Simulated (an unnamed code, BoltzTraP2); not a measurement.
# Band extrema and thermoelectric coefficients of TiSi (invented, zincblende type), part 2 of 3

Aim: where do the bands of TiSi (invented, zincblende type) have their extrema, how heavy are electrons and holes, and what Seebeck coefficient follows?

unnamed code; DFT PBEsol, scalar-relativistic, plane waves, PAW.

So far, gap on the ground-state mesh (eV): step 2 (a first look on a coarse mesh) 0.377; step 3 (relaxing cell and atoms) 0.0379.

## Step 4: Relaxation

Gaps and masses hang on the geometry, which is therefore relaxed at this level first.

input.yaml

```yaml
crystal:
  lattice:
    - [0.0, 2.8554017, 2.8554017]
    - [2.8554017, 0.0, 2.8554017]
    - [2.8554017, 2.8554017, 0.0]
  atoms:
    - { symbol: Ti, position: [0.0, 0.0, 0.0] }
    - { symbol: Si, position: [0.75, 0.75, 0.75] }
kpoints:
  mp_grid: { grid: [12, 12, 12] }
hamiltonian:
  xc: pbesol
scf:
  occupations: { method: gaussian, width: 0.1 }
output:
  forces: true
  stress: true
  eigenvalues: true
  write_density: true
  write_potential: true
  elf: true
  volumetric_format: npy
relax:
  adjacent_minimum: "off"
  f_tol: 0.005
  max_steps: 80
  cell: { stress_tol: 0.05 }
```

The run is started by

```
$ dft run input.yaml --threads 2 --pin off --max-ram 5120MiB --backend cpu --events-out ev --progress --plain --runs-dir out
```

Numbers of over 12 decimals in the logs are rounded to 6 here.

The log of the run:

```text
[...]
Crystal: 2 atoms, lattice volume = 46.562 Å³
Basis set: ecut = 420 eV, 941 PW (Γ), exchange–correlation on 54×54×54 points (8 copies of the dense FFT grid, shifted against one another)
Bands: 12, of which v1, the nominal top of the filled ones, is band 8 counted from 1 (7 counted from 0)
Symmetry: 24 space group operations
[...]
k-points: 72 of 1728 (time reversal used)
[...]
SCF iter   1: F=—  HF=-3094.042769 eV  |F-HF|=—  |Δ(HF+E_count)|=         —  Δρ=7.89e-3  dr2=3.61e-2  ethr=1.77e-3  ⟨swp⟩=5.1  Hψ=4817  notcnv=0
[...]
SCF iter   6: F=-3094.038655 eV  HF=-3094.038655 eV  |F-HF|=1.89e-8  |Δ(HF+E_count)|=   2.87e-7  Δρ=8.27e-6  dr2=2.90e-8  ethr=6.25e-10  ⟨swp⟩=8.8  Hψ=5296  notcnv=0
SCF 1 converged in 6 iterations: F = -3094.038655 eV  dr2 = 2.90e-8
[...]
relax step   1: F+E_penalty+E_count = -3094.03865455 eV  Δ(F+E_penalty+E_count) = +0.000e0 eV  max|allowed force component| = 7.401e-17 eV/Å  Δτ_max = 0.0000 Å  P = +0.347 GPa  Ω = 46.562 Å³  (6 SCF iters, dr2 threshold 1.00e-7 eV, accepted)
Crystal: 2 atoms, lattice volume = 46.771 Å³
[...]
SCF iter   6: F=-3094.038897 eV  HF=-3094.038897 eV  |F-HF|=5.82e-11  |Δ(HF+E_count)|=  3.77e-10  Δρ=4.97e-7  dr2=1.99e-10  ethr=8.71e-12  ⟨swp⟩=4.0  Hψ=4165  notcnv=0
SCF 2 converged in 6 iterations: F = -3094.038897 eV  dr2 = 1.99e-10
relax step   2: F+E_penalty+E_count = -3094.03889680 eV  Δ(F+E_penalty+E_count) = -2.423e-4 eV  max|allowed force component| = 2.313e-17 eV/Å  Δτ_max = 0.0000 Å  P = +0.052 GPa  Ω = 46.771 Å³  energy of the carried Pulay correction = -1.741e-5 eV  (6 SCF iters, dr2 threshold 2.00e-7 eV, accepted)
Crystal: 2 atoms, lattice volume = 46.808 Å³
[...]
SCF iter   6: F=-3094.038900 eV  HF=-3094.038900 eV  |F-HF|=0.00e0  |Δ(HF+E_count)|=  1.27e-11  Δρ=8.27e-8  dr2=5.54e-12  ethr=1.00e-12  ⟨swp⟩=4.0  Hψ=3469  notcnv=0
SCF 3 converged in 6 iterations: F = -3094.038900 eV  dr2 = 5.54e-12
relax step   3: F+E_penalty+E_count = -3094.03889974 eV  Δ(F+E_penalty+E_count) = -2.938e-6 eV  max|allowed force component| = 4.626e-17 eV/Å  Δτ_max = 0.0000 Å  P = +0.000 GPa  Ω = 46.808 Å³  energy of the carried Pulay correction = -2.047e-5 eV  (6 SCF iters, accepted)
Basis set: ecut = 420 eV, 941 PW (Γ), exchange–correlation on 60×60×60 points (8 copies of the dense FFT grid, shifted against one another)
[...]
SCF iter   1: F=—  HF=-3094.038921 eV  |F-HF|=—  |Δ(HF+E_count)|=         —  Δρ=2.84e-6  dr2=5.77e-10  ethr=7.75e-8  ⟨swp⟩=3.0  Hψ=7281  notcnv=0
eigensolver tolerance schedule: the retry pair's looser diagonalisation over-reported the residual by 21485.05 of it (diagonalisation noise at 1.16 of the residual, at the tolerance the schedule requests for it); recorded, not acted on — ethr = c·dr2/N_el stays at c = 1.0e-1
[...]
SCF iter   2: F=—  HF=-3094.038921 eV  |F-HF|=—  |Δ(HF+E_count)|=   4.75e-7  Δρ=1.42e-6  dr2=9.94e-11  ethr=3.61e-12  ⟨swp⟩=3.3  Hψ=1767  notcnv=0
[...]
SCF iter   7: F=-3094.038921 eV  HF=-3094.038921 eV  |F-HF|=0.00e0  |Δ(HF+E_count)|=  4.55e-13  Δρ=9.61e-10  dr2=3.76e-16  ethr=1.00e-12  ⟨swp⟩=2.0  Hψ=2400  notcnv=0
SCF 4 converged in 7 iterations: F = -3094.038921 eV  dr2 = 3.76e-16
relax step   4: F+E_penalty+E_count = -3094.03892107 eV  Δ(F+E_penalty+E_count) = -2.133e-5 eV  max|allowed force component| = 3.701e-17 eV/Å  Δτ_max = 0.0000 Å  P = +0.001 GPa  Ω = 46.808 Å³  stress off target by 1.04e-3 GPa  SCF on the basis re-selected at this cell (its energy is not comparable with the rows above)  (7 SCF iters)
basis re-selected at this cell: Δ(F+E_penalty+E_count) = -2.133e-5 eV, ΔP = +0.001 GPa vs the last step (what re-selecting the basis moved, of the pressure what is left beyond the Pulay correction that the steps carried, after the strain that the cell walked since its last selection, with what the two solves' SCF thresholds leave and, on support functions, any second-order correction that the steps lacked; it is no measure of the basis error at this ecutwfc). The dense FFT grid was sized anew with the basis: this SCF ran on 30×30×30 points, the steps before it on 27×27×27, so part of this shift can come from that change (see relax.cell in the input reference). [rest of the remark cut]
SCF converged after 7 iterations
Free energy (F): -3094.038921 eV
[...]
Internal energy: -3094.037008 eV  (E = F + TS)
E sigma→0 (E₀):  -3094.037965 eV
Entropy (-TS):   -0.001913 eV (-0.956 meV/atom)
Fermi energy:    6.169025 eV
[...]
--- Stress (GPa, compression-positive) ---
        0.001043      -0.000000      -0.000000
       -0.000000       0.001043       0.000000
       -0.000000      -0.000000       0.001043
  P = ⅓ Tr σ = 0.0010 GPa (0.010 kbar)
--- Band table (eV; the first three rows and the last of 72) ---
  k-point 0: bands = [... 4 lower, -1.8648, 5.1545, 5.1545, 5.1545, 7.1990, 7.1990, 11.9181, 12.5165]
  k-point 1: bands = [... 4 lower, -1.7868, 5.0518, 5.1828, 5.1828, 7.1805, 7.1805, 11.5245, 12.3330]
  k-point 2: bands = [... 4 lower, -1.5614, 4.7768, 5.2551, 5.2551, 7.1489, 7.1489, 10.4707, 11.9336]
  k-point 71: bands = [... 4 lower, 0.2577, 4.2130, 4.8149, 5.8994, 6.3158, 7.2138, 7.7921, 8.4049]
--- Relaxed structure (3 steps of the walk, 3 accepted, 1 SCFs on fresh bases) ---
[...]
cell:  # Å, volume = 46.8083 Å³
    - [0, 2.860428, 2.860428]
    - [2.860428, 0, 2.860428]
    - [2.860428, 2.860428, 0]
  atoms:
    - { symbol: Ti, position: [0, 0, 0] }
    - { symbol: Si, position: [0.750000, 0.750000, 0.750000] }
```

The job ended after 10 s (2 threads of Arm Neoverse V2, shared host; peak memory 0.37 GiB; 19 s of CPU time).

The steps of the relaxation:

```csv
step,energy less that of the first step (eV),largest force component (eV/Å),pressure (GPa),volume (Å³)
1,0.0000,0.0000,0.35,46.56
2,-0.0002,0.0000,0.05,46.77
3,-0.0002,0.0000,0.00,46.81
4*,-0.0003,0.0000,0.00,46.81
```

Relaxation steps marked * repeat the geometry before them on a plane-wave basis chosen anew for their cell, so energy and pressure can jump there.

Forces are held to the 24 operations that the run works with; a distortion that breaks them can't arise in this run.

```csv
"conventional cell, symmetrised",before,after,change
a (Å),5.711,5.721,+0.2 %
b (Å),5.711,5.721,+0.2 %
c (Å),5.711,5.721,+0.2 %
volume (Å³/atom),23.28,23.40,+0.5 %
```

The relaxed structure:

```
Ti Si
1.0
     0.00000    2.86043    2.86043
     2.86043    0.00000    2.86043
     2.86043    2.86043    0.00000
Ti Si
1 1
Direct
  0.00000 0.00000 0.00000
  0.75000 0.75000 0.75000
```

This step gave:

| Quantity | Value |
| --- | --- |
| free energy | -3094.0389 eV |
| energy at zero smearing | -3094.0380 eV |
| smearing term TS | 0.001913 eV |
| pressure | 0.001043 GPa |
| energy per atom | -1547.0190 eV |
| volume per atom | 23.40 Å³ |
| gap on the ground-state mesh | 0.04251 eV |
| direct gap on the ground-state mesh | 0.04251 eV |

Valence density in the ac plane of a cell with a along [110], b along [-110] and c along [001] of the cube at fractional y = 0.000, with atoms of Ti and Si within 0.2 Å of it. It is the smooth field of the valence electrons, not physical close to the nuclei.

Values in units of 1e0 e/Å³, 9 rows by 16 columns, each cell a mean:
```
5.9 1.6 0.1 0.1 0.1 0.1 0.6 4.7 5.9 1.6 0.1 0.1 0.1 0.1 0.6 4.7
0.4 0.2 0.1 0.0 0.0 0.0 0.1 0.3 0.4 0.2 0.1 0.0 0.0 0.0 0.1 0.3
0.1 0.1 0.0 0.0 0.0 0.0 0.1 0.1 0.1 0.1 0.0 0.0 0.0 0.0 0.1 0.1
0.0 0.0 0.0 0.1 0.1 0.1 0.0 0.0 0.0 0.0 0.0 0.1 0.1 0.1 0.0 0.0
0.0 0.1 0.1 0.2 0.2 0.1 0.1 0.0 0.0 0.1 0.1 0.2 0.2 0.1 0.1 0.0
0.1 0.1 0.2 0.4 0.4 0.3 0.1 0.1 0.1 0.1 0.2 0.4 0.4 0.3 0.1 0.1
0.1 0.2 0.4 0.2 0.1 0.4 0.3 0.1 0.1 0.2 0.4 0.2 0.1 0.4 0.3 0.1
1.0 0.5 0.4 0.4 0.3 0.4 0.4 0.8 1.0 0.5 0.4 0.4 0.3 0.4 0.4 0.8
7.7 2.2 0.3 0.3 0.3 0.3 1.0 6.2 7.7 2.2 0.3 0.3 0.3 0.3 1.0 6.2
```
Columns run along a (8.1 Å), rows up along c (5.7 Å), edges of the conventional cell, whose origin can differ from the input's. Atoms in or near the plane, at fractional coordinates: Ti at (0.50, 0.00), Ti at (0.00, 0.00), Si at (0.75, 0.25), Si at (0.25, 0.25).

Electrostatic potential energy in the ac plane of a cell with a along [110], b along [-110] and c along [001] of the cube at fractional y = 0.000, with atoms of Ti and Si within 0.2 Å of it. With pseudopotentials it is smooth inside the atoms' cores, unlike the true potential.

Ten even steps from '0' (-46 eV) to '9' (11 eV), each cell a mean:
```
23589999852224799998732
34789999874336899999853
67899999987678999999987
89999999999899999999999
99999999999999999999999
99999999999999999999999
99999999999999999999999
99999999999999999999999
99999889999999999899999
99987667899999986568999
99974114799999862026899
99861001689999840004899
88872002788888840005888
56875335886557874247875
23688778863224788788742
22589999852223689998632
```
Columns run along a (8.1 Å; values clipped at the 3rd and 97th percentile), rows up along c (5.7 Å), edges of the conventional cell, whose origin can differ from the input's. Atoms in or near the plane, at fractional coordinates: Ti at (0.50, 0.00), Ti at (0.00, 0.00), Si at (0.75, 0.25), Si at (0.25, 0.25).

ELF in the ac plane of a cell with a along [110], b along [-110] and c along [001] of the cube at fractional y = 0.000, with atoms of Ti and Si within 0.2 Å of it. It is the smooth field of the valence electrons, not physical close to the nuclei.

Values, 9 rows by 16 columns, each cell a mean:
```
0.48 0.45 0.10 0.32 0.38 0.14 0.27 0.55 0.48 0.45 0.10 0.32 0.38 0.14 0.27 0.55
0.14 0.09 0.08 0.11 0.11 0.09 0.08 0.13 0.14 0.09 0.08 0.11 0.11 0.09 0.08 0.13
0.13 0.13 0.13 0.11 0.10 0.12 0.13 0.13 0.13 0.13 0.13 0.11 0.10 0.12 0.13 0.13
0.08 0.10 0.16 0.27 0.29 0.19 0.11 0.09 0.08 0.10 0.16 0.27 0.29 0.19 0.11 0.09
0.05 0.18 0.47 0.69 0.72 0.57 0.26 0.07 0.05 0.18 0.47 0.69 0.72 0.57 0.26 0.07
0.14 0.47 0.70 0.66 0.64 0.70 0.58 0.22 0.14 0.47 0.70 0.66 0.64 0.70 0.58 0.22
0.16 0.61 0.73 0.40 0.39 0.63 0.73 0.27 0.16 0.61 0.73 0.40 0.39 0.63 0.73 0.27
0.26 0.40 0.77 0.64 0.57 0.79 0.53 0.27 0.26 0.40 0.77 0.64 0.57 0.79 0.53 0.27
0.36 0.48 0.40 0.75 0.77 0.55 0.37 0.47 0.36 0.48 0.40 0.75 0.77 0.55 0.37 0.47
```
Columns run along a (8.1 Å), rows up along c (5.7 Å), edges of the conventional cell, whose origin can differ from the input's. Atoms in or near the plane, at fractional coordinates: Ti at (0.50, 0.00), Ti at (0.00, 0.00), Si at (0.75, 0.25), Si at (0.25, 0.25).

## Step 5: Tight relaxation

The runs that follow take small differences, which need a base closer to rest than an ordinary relaxation gives.

input.yaml

```yaml
crystal:
  lattice:
    - [0.0, 2.8604281982, 2.8604281982]
    - [2.8604281982, 0.0, 2.8604281982]
    - [2.8604281982, 2.8604281982, 0.0]
  atoms:
    - { symbol: Ti, position: [0.0, 0.0, 0.0] }
    - { symbol: Si, position: [0.75, 0.75, 0.75] }
kpoints:
  mp_grid: { grid: [12, 12, 12] }
hamiltonian:
  xc: pbesol
scf:
  occupations: { method: fermi_dirac, width: 0.025 }
output:
  forces: true
  stress: true
  eigenvalues: true
relax:
  adjacent_minimum: "off"
  f_tol: 0.001
  max_steps: 60
  cell: { stress_tol: 0.01 }
```

The log of the run:

```text
[...]
Crystal: 2 atoms, lattice volume = 46.808 Å³
Basis set: ecut = 420 eV, 941 PW (Γ), exchange–correlation on 60×60×60 points (8 copies of the dense FFT grid, shifted against one another)
Bands: 12, of which v1, the nominal top of the filled ones, is band 8 counted from 1 (7 counted from 0)
Symmetry: 24 space group operations
[...]
k-points: 72 of 1728 (time reversal used)
[...]
k-point 71: bands = [... 4 lower, 0.2570, 4.2119, 4.8135, 5.8980, 6.3137, 7.2112, 7.7892, 8.4019]
--- Relaxed structure (2 steps of the walk, 2 accepted, 1 SCFs on fresh bases) ---
[...]
cell:  # Å, volume = 46.8174 Å³
    - [0, 2.860613, 2.860613]
    - [2.860613, 0, 2.860613]
    - [2.860613, 2.860613, 0]
  atoms:
    - { symbol: Ti, position: [0, 0, 0] }
    - { symbol: Si, position: [0.750000, 0.750000, 0.750000] }
[key lines of the parts left out:]
SCF converged after 8 iterations
Free energy (F): -3094.038505 eV
Fermi energy:    6.168433 eV
P = ⅓ Tr σ = 0.0021 GPa (0.021 kbar)
```

Elapsed: 7.6 s, on 2 threads; peak memory 0.37 GiB.

Little changed from the start: no atom moved by 0.005 Å and no cell edge by 0.1 %.

Numbers from this step:

```
free energy                         : -3094.0385 eV
energy at zero smearing             : -3094.0382 eV
smearing term TS                    : 5.43e-4 eV
pressure                            : 0.002134 GPa
energy per atom                     : -1547.0191 eV
volume per atom                     : 23.41 Å³
gap on the ground-state mesh        : 0.04210 eV
direct gap on the ground-state mesh : 0.04210 eV
```

## Step 6: Band mesh and path

A mesh of 20×20×20 points at fixed density shows where the extrema lie and feeds the interpolation.

input.yaml

```yaml
crystal:
  lattice:
    - [0.0, 2.860613296, 2.860613296]
    - [2.860613296, 0.0, 2.860613296]
    - [2.860613296, 2.860613296, 0.0]
  atoms:
    - { symbol: Ti, position: [0.0, 0.0, 0.0] }
    - { symbol: Si, position: [0.75, 0.75, 0.75] }
kpoints:
  mp_grid: { grid: [12, 12, 12] }
  band_path:
    path:
      - [[0.0, 0.0, 0.0], [-0.5, -0.5, 0.0], [-0.375, -0.375, 0.25]]
      - [[-0.375, 0.0, 0.375], [0.0, 0.0, 0.0], [0.0, 0.0, 0.5], [-0.5, -0.25, 0.25], [-0.5, -0.5, 0.0]]
    npoints: 8
hamiltonian:
  xc: pbesol
scf:
  occupations: { method: fermi_dirac, width: 0.025 }
  n_extra_bands: 8
output:
  eigenvalues: true
  boltztrap: { nscf_kmesh: [20, 20, 20] }
checkpoint:
  read: start.run
  write: ck
  compress: false
  write_wavefunctions: false
  write_every: 100000
```

The log of the run:

```text
Warning: checkpoint.read: basis.xc_grid differs: saved 2, current 1 (points along each axis for each point of the dense box; where the key is left out runs that use forces, runs that use the stress, dielectric runs by a finite field, finite-displacement phonons, runs of phonons.displacement_patterns under a GGA or a meta-GGA, phonons by method: dfpt, dielectric runs by the response, runs on support functions, runs on [...]
[...]
Crystal: 2 atoms, lattice volume = 46.817 Å³
Basis set: ecut = 420 eV, 941 PW (Γ)
Bands: 16, of which v1, the nominal top of the filled ones, is band 8 counted from 1 (7 counted from 0)
Symmetry: 24 space group operations
[...]
k-points: 72 of 1728 (time reversal used)
[...]
SCF iter   6: F=-3094.038512 eV  HF=-3094.038512 eV  |F-HF|=4.55e-13  |Δ(HF+E_count)|=  4.55e-13  Δρ=4.05e-9  dr2=6.23e-15  ethr=1.00e-12  ⟨swp⟩=1.0  Hψ=2592  notcnv=0
SCF 1 converged in 6 iterations: F = -3094.038512 eV  dr2 = 6.23e-15
[...]
NSCF: frozen V_eff on 50 k-points
[...]
SCF converged after 6 iterations
Free energy (F): -3094.038512 eV
[...]
Internal energy: -3094.037970 eV  (E = F + TS)
E sigma→0 (E₀):  -3094.038241 eV
Entropy (-TS):   -0.000543 eV (-0.271 meV/atom)
Fermi energy:    6.168436 eV
[...]
--- Band table (eV; the first three rows and the last of 72) ---
  k-point 0: bands = [... 4 lower, -1.8652, 5.1529, 5.1529, 5.1529, 7.1963, 7.1963, 11.9155, 12.5138, ... 4 higher]
  k-point 1: bands = [... 4 lower, -1.7872, 5.0502, 5.1813, 5.1813, 7.1779, 7.1779, 11.5218, 12.3302, ... 4 higher]
  k-point 2: bands = [... 4 lower, -1.5618, 4.7754, 5.2535, 5.2535, 7.1463, 7.1463, 10.4679, 11.9308, ... 4 higher]
  k-point 71: bands = [... 4 lower, 0.2570, 4.2119, 4.8135, 5.8980, 6.3137, 7.2112, 7.7892, 8.4019, ... 4 higher]
```

The job ended after 9.3 s (2 threads; peak memory 0.35 GiB; 18 s of CPU time).

Electronic bands along the path, in eV, zero at the Fermi level of the run; v1 is the highest filled band, c1 the lowest empty one:

```csv
point,v3,v2,v1,c1,c2,c3,c4
Γ,-1.01,-1.01,-1.01,1.03,1.03,5.75,6.34
halfway,-1.89,-0.68,-0.68,0.41,1.30,3.88,3.88
X,-2.74,-0.02,-0.02,0.02,1.59,1.65,2.13
halfway,-2.61,-0.35,-0.09,0.09,1.43,1.44,2.42
U,-2.25,-1.12,-0.24,0.27,1.21,1.57,2.52
jump to K,-2.25,-1.12,-0.24,0.27,1.21,1.57,2.52
halfway,-1.86,-1.00,-0.69,0.76,1.22,2.92,3.57
Γ,-1.01,-1.01,-1.01,1.03,1.03,5.75,6.34
halfway,-1.77,-0.83,-0.83,0.99,0.99,3.20,5.28
L,-2.67,-0.75,-0.75,1.28,1.28,1.50,4.23
halfway,-2.28,-1.22,-0.50,0.81,1.20,1.54,3.06
W,-1.96,-1.35,-0.27,0.14,1.04,1.62,2.23
halfway,-2.48,-0.56,-0.17,0.11,1.17,1.61,2.19
X,-2.74,-0.02,-0.02,0.02,1.59,1.65,2.13
```

The electronic bands as a text plot (rows in eV, shown from -2.7 to 2.1 only):

```
    2.0 |            +      ++                 +
    1.8 |          ++      +
    1.6 |          ++++   +                     +     +++++++++++
    1.4 |       +++    +++                       +++++         +
    1.2 |    +++         ++   +++              +++++++++     ++
    1.0 |++++              +++   ++++++++++++++      +  +++++
    0.8 |  ++               +++++++++                 +
    0.6 |    +             +                           +
    0.4 |     ++                                        +
    0.2 |       ++      +++                              +++++
    0.0 |         ++++++                                      +++
   -0.2 |         *   * ***                             ********
   -0.4 |       **     *   ***                        **      *
   -0.6 |     **        *     ***                   **       *
   -0.8 |    *                   **        **********
   -1.0 |****            **     ***********          *      *
   -1.2 |  **                 **         **           *    *
   -1.4 |                   **     **      *           ****
   -1.6 |    *             *     **
   -1.8 |     **           *    *           *
   -2.0 |                   ****             **        *****
   -2.2 |       **        *                           *     *
   -2.4 |         *      *                     *     *       *
   -2.6 |          ******                       *****         ***
         Γ           X  U|K            Γ         L        W     X
```

The path shows a direct gap of 0.04 eV (valence top at X, conduction bottom at X).

(Part 2 of 3 ends here.)

[Launcher and loader lines and one remark on files are left out of these logs.]

[Logs are printed without paths, hosts, clocks, repeated set-up lines and the standing remarks that a program may print on its own settings, such as how far it seeks lower states.]

[Hosts, paths, dates, database ids (printed as entryN), source tags and the programs' standing remarks are cut or masked in the printed files.]
